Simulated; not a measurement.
# 1T-PtS2 4 layers, AA: gap against applied field, fitted and tested on a withheld row

System: 1T-PtS2 4 layers, AA, 8 S and 4 Pt in the cell. Cell as run: a = 3.572, b = 3.572, c = 34.566 Å, angles 90.0, 90.0, 120.0°, 12 atoms. From the study “4-layer 1T-PtS2 (AA) in a perpendicular field”.

Method: plane-wave DFT, PBE-D3(BJ), built-in PAW (set soft_1); response to a field along the normal, atoms held; PAW set soft_1. The program's warnings: xc potential rough in thin density. Semilocal functionals give gaps that are too small, and excitons are not included. Spin-orbit coupling is left out, which matters for the bands of elements this heavy.

The smaller of the gaps on the path and on the k-mesh, counted as 0 under 0.03 eV.

Results; the value marked ? is withheld:

```csv
applied field (V/Å),gap (eV)
-0.1,0.4031
0,?
0.1,0.4031
0.2,0.3961
0.3,0.3846
```

Q: What gap should the row at applied field = 0 V/Å hold? Fit a suitable law to the other rows.

**Law.** A field shifts band edges to first order where they sit on different layers and to second order through mixing, so the gap is fitted as a parabola in the field. In symbols, E_g = c0 + c1 F + c2 F², with gap in eV.

**Fit.** Least squares on 4 rows gives c0 = 0.405395, c1 = -1.5909e-4 and c2 = -0.230682.

```csv
applied field (V/Å),computed,fit,computed − fit
-0.1,0.4031,0.40310,0.00000
0.1,0.4031,0.40307,0.00003
0.2,0.3961,0.39614,-0.00004
0.3,0.3846,0.38459,0.00001
```

The linear term is -1.6e-4 eV per V/Å and the quadratic one -0.231 eV per (V/Å)².

**Prediction.** At applied field = 0 V/Å the law predicts 0.40540 eV. The computed value is 0.4055 eV, 0.00011 above the prediction (under 0.1 % of it). The row lies between fitted rows, so this is an interpolation.

Measured cost of this study's runs, whether or not they are used above (PBE-D3(BJ), PtS2, 12 atoms, k-mesh 18×18×1, cutoff 420 eV), all on 4 threads of Arm Neoverse V2, shared host:

| run | runs | wall time |
| --- | --- | --- |
| SCF, bands and DOS | 1 | 58 s |
| SCF and bands | 4 | 58 to 59 s each |

[Logs are printed without paths, hosts, clocks, repeated set-up lines and the standing remarks that a program may print on its own settings, such as how far it seeks lower states.]

[Hosts, paths, dates, database ids (printed as entryN), source tags and the programs' standing remarks are cut or masked in the printed files.]

[Maps of the electrostatic potential energy from the program leave out the sawtooth potential of an applied field or a dipole correction, so their vacuum need not be flat; planar profiles and work functions include it.]
